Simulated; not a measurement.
# Simulated STM of Cr2CO2 MXene, 2 layers, AA, part 2 of 2

Aim: Tersoff-Hamann images and vacuum spectra of Cr2CO2 MXene, 2 layers, AA.

Plane-wave DFT, PBE-D3(BJ), built-in PAW (the session's first sound run).

So far. Step 2 (Relaxing the slab): The lattice constant a goes from 2.836 to 2.877 Å.

### Step 3. Images and spectra (continued)

Band density in the ca plane at fractional y = 0.333, with atoms of Cr and O within 0.2 Å of it.

Ten steps, logarithmic in the rise over the least value, from '0' (0.0 Å⁻³) to '9' (2.3 Å⁻³), each cell a mean:
```
00000000000000000124653211121222100012455421
00000000000000000247985310013555200014688631
00000000000000000258996310003666300024799741
00000000000000000246875210012454200013688631
00000000000000000124543211222221100012355321
00000000000000000111222222233210000011122222
00000000000000000111111222244210000011101122
00000000000000000111222112233210000011122221
```
Columns run along c (16.0 Å, from fractional 0.07 to 0.64 of the cell), rows up along a (2.9 Å). Atoms in or near the plane, at fractional coordinates: Cr at (0.33, 0.67), O at (0.45, 0.67), Cr at (0.58, 0.67).

By hand: a state at energy E under a flat barrier decays with κ = 0.512 √(barrier in eV) Å⁻¹. For the window at +1.2 V the mean barrier is 6.24 − (+0.60) = 5.64 eV, so κ = 1.22 Å⁻¹ for states at the zone centre; the fit gives 1.33 Å⁻¹. It is larger, as for states with momentum along the surface, which decay faster.

Over the biases and setpoints the corrugation runs from 0.034 to 0.40 Å.

### Step 4. A changed input

A run with a changed input: it repeats the earlier run that gave the images with kpoints.mp_grid.grid from [24, 24, 1] to [6, 6, 1]; its output block differs too.

input.yaml

```yaml
crystal:
  lattice:
    - [2.877491008, 0.0, 0.0]
    - [-1.438745504, 2.4919803121, 0.0]
    - [0.0, 0.0, 28.3926503559]
  atoms:
    - { symbol: O, position: [0.3333333333, 0.6666666667, 0.2993732495] }
    - { symbol: Cr, position: [0.6666666667, 0.3333333333, 0.3321575779], spin: 1.71 }
    - { symbol: C, position: [0.0, 0.0, 0.3770441537], spin: -0.21 }
    - { symbol: Cr, position: [0.3333333333, 0.6666666667, 0.4219458208], spin: 1.71 }
    - { symbol: O, position: [0.6666666667, 0.3333333333, 0.4545751677], spin: -0.01 }
    - { symbol: O, position: [0.3333333333, 0.6666666667, 0.5454248323], spin: -0.01 }
    - { symbol: Cr, position: [0.6666666667, 0.3333333333, 0.5780541792], spin: 1.71 }
    - { symbol: C, position: [0.0, 0.0, 0.6229558463], spin: -0.21 }
    - { symbol: Cr, position: [0.3333333333, 0.6666666667, 0.6678424221], spin: 1.71 }
    - { symbol: O, position: [0.6666666667, 0.3333333333, 0.7006267505] }
magnetization:
  spin_polarized: true
kpoints:
  mp_grid: { grid: [6, 6, 1] }
hamiltonian:
  xc: pbe
  dispersion: d3bj
scf:
  occupations: { method: fermi_dirac, width: 0.05 }
  convergence: { dr2_threshold: 1.0e-09 }
  n_extra_bands: 18
efield:
  axis: 3
  dipole_correction: true
  ramp_position: 0.97
  ramp_width: 0.06
output:
  band_densities: [{ e_range: [-2.0, 0] }, { e_range: [0, 2.0] }]
  write_potential: true
  write_density: true
  volumetric_format: npy
```

Started as:

```console
dft run input.yaml --threads 4 --pin off --max-ram 6144MiB --backend cpu --events-out ev --progress --plain --runs-dir out
```

The job ended after 12 s (4 threads of Arm Neoverse V2, shared host; peak memory 0.73 GiB).

```csv
quantity,this run,earlier run,difference
"work function, upper face (eV)",6.227,6.243,-0.016
total moment (μB),7.786,7.921,-0.13
decay constant at -2 V (Å⁻¹),1.440,1.451,-0.011
"corrugation at -2 V, setpoint from 2.5 Å (Å)",0.3150,0.3212,-0.0062
"corrugation at -2 V, setpoint from 2.5 Å, polarised tip (Å)",0.3324,0.3424,-0.0100
decay constant at +2 V (Å⁻¹),1.225,1.235,-0.0098
"corrugation at +2 V, setpoint from 2.5 Å (Å)",0.1839,0.1993,-0.015
```

What moves beyond 0.01 in its unit (for the dipole 0.5 % and 5e-5 e·Å, for corrugations under 0.1 Å a tenth of their size): total moment (-0.135 μB), work function, upper face (-0.0159 eV), corrugation at +2 V, setpoint from 2.5 Å (-0.0153 Å) and decay constant at -2 V (-0.0109 Å⁻¹).

The change shows in the results, which are not taken further.

### Step 5. Varying the input

An input spoilt on purpose, to show how the run answers: it repeats the earlier run that gave the images with efield.axis from 3 to 0, and scf.max_iter set to 100; its output block differs too.

input.yaml, as its differences from that of step 4:

```diff
@@ -19,3 +19,3 @@
 kpoints:
-  mp_grid: { grid: [6, 6, 1] }
+  mp_grid: { grid: [24, 24, 1] }
 hamiltonian:
@@ -27,4 +27,5 @@
   n_extra_bands: 18
+  max_iter: 100
 efield:
-  axis: 3
+  axis: 0
   dipole_correction: true
```

The job ended after 0.02 s (4 threads; peak memory 0.039 GiB).

The input was rejected at the start.

The program's message: “Error: invalid value for `efield.axis`: must be in [1, 3]; got 0”

The fault put into the input: an axis of 0, outside the range 1 to 3.

### Step 6. Summary of results

- work function: 6.24 eV
- filled states, sample bias -1.2 V, setpoint the mean density at 2.5 Å: corrugation 0.40 Å, highest over O
- filled states, sample bias -1.2 V, setpoint the mean density at 4 Å: corrugation 0.095 Å, highest over O
- filled states, sample bias -2 V, setpoint the mean density at 2.5 Å: corrugation 0.32 Å, highest over O
- filled states, sample bias -2 V, setpoint the mean density at 4 Å: corrugation 0.073 Å, highest over O
- filled states, sample bias -2.8 V, setpoint the mean density at 2.5 Å: corrugation 0.37 Å, highest over O
- filled states, sample bias -2.8 V, setpoint the mean density at 4 Å: corrugation 0.086 Å, highest over O
- empty states, sample bias +1.2 V, setpoint the mean density at 2.5 Å: corrugation 0.24 Å, highest over O
- empty states, sample bias +1.2 V, setpoint the mean density at 4 Å: corrugation 0.052 Å, highest over O
- empty states, sample bias +2 V, setpoint the mean density at 2.5 Å: corrugation 0.20 Å, highest over O
- empty states, sample bias +2 V, setpoint the mean density at 4 Å: corrugation 0.037 Å, highest over O
- empty states, sample bias +2.8 V, setpoint the mean density at 2.5 Å: corrugation 0.19 Å, highest over O
- empty states, sample bias +2.8 V, setpoint the mean density at 4 Å: corrugation 0.034 Å, highest over O

The bright spots lie over O in the filled states and over O in the empty states, with corrugations from 0.034 to 0.40 Å. Between 3 and 5 Å the density falls as exp(−2κz) with κ from 1.18 to 1.47 Å⁻¹, so the current drops by a factor of 11 to 19 per ångström. A spin-polarised tip changes the corrugation; over all biases run the largest change is from 0.32 to 0.34 Å. The Tersoff-Hamann model takes an s-wave tip and leaves out forces between tip and sample. Images nearer than 3 Å are at the edge of what it can describe. The magnetic order is the one reached from the typed start; other orders were not compared. The MXene's terminations sit over the metal atoms of its far layer; the site over carbon or nitrogen, which some compounds prefer, was not run.

[Logs are printed without paths, hosts, clocks, repeated set-up lines and the standing remarks that a program may print on its own settings, such as how far it seeks lower states.]

[Hosts, paths, dates, database ids (printed as entryN), source tags and the programs' standing remarks are cut or masked in the printed files.]
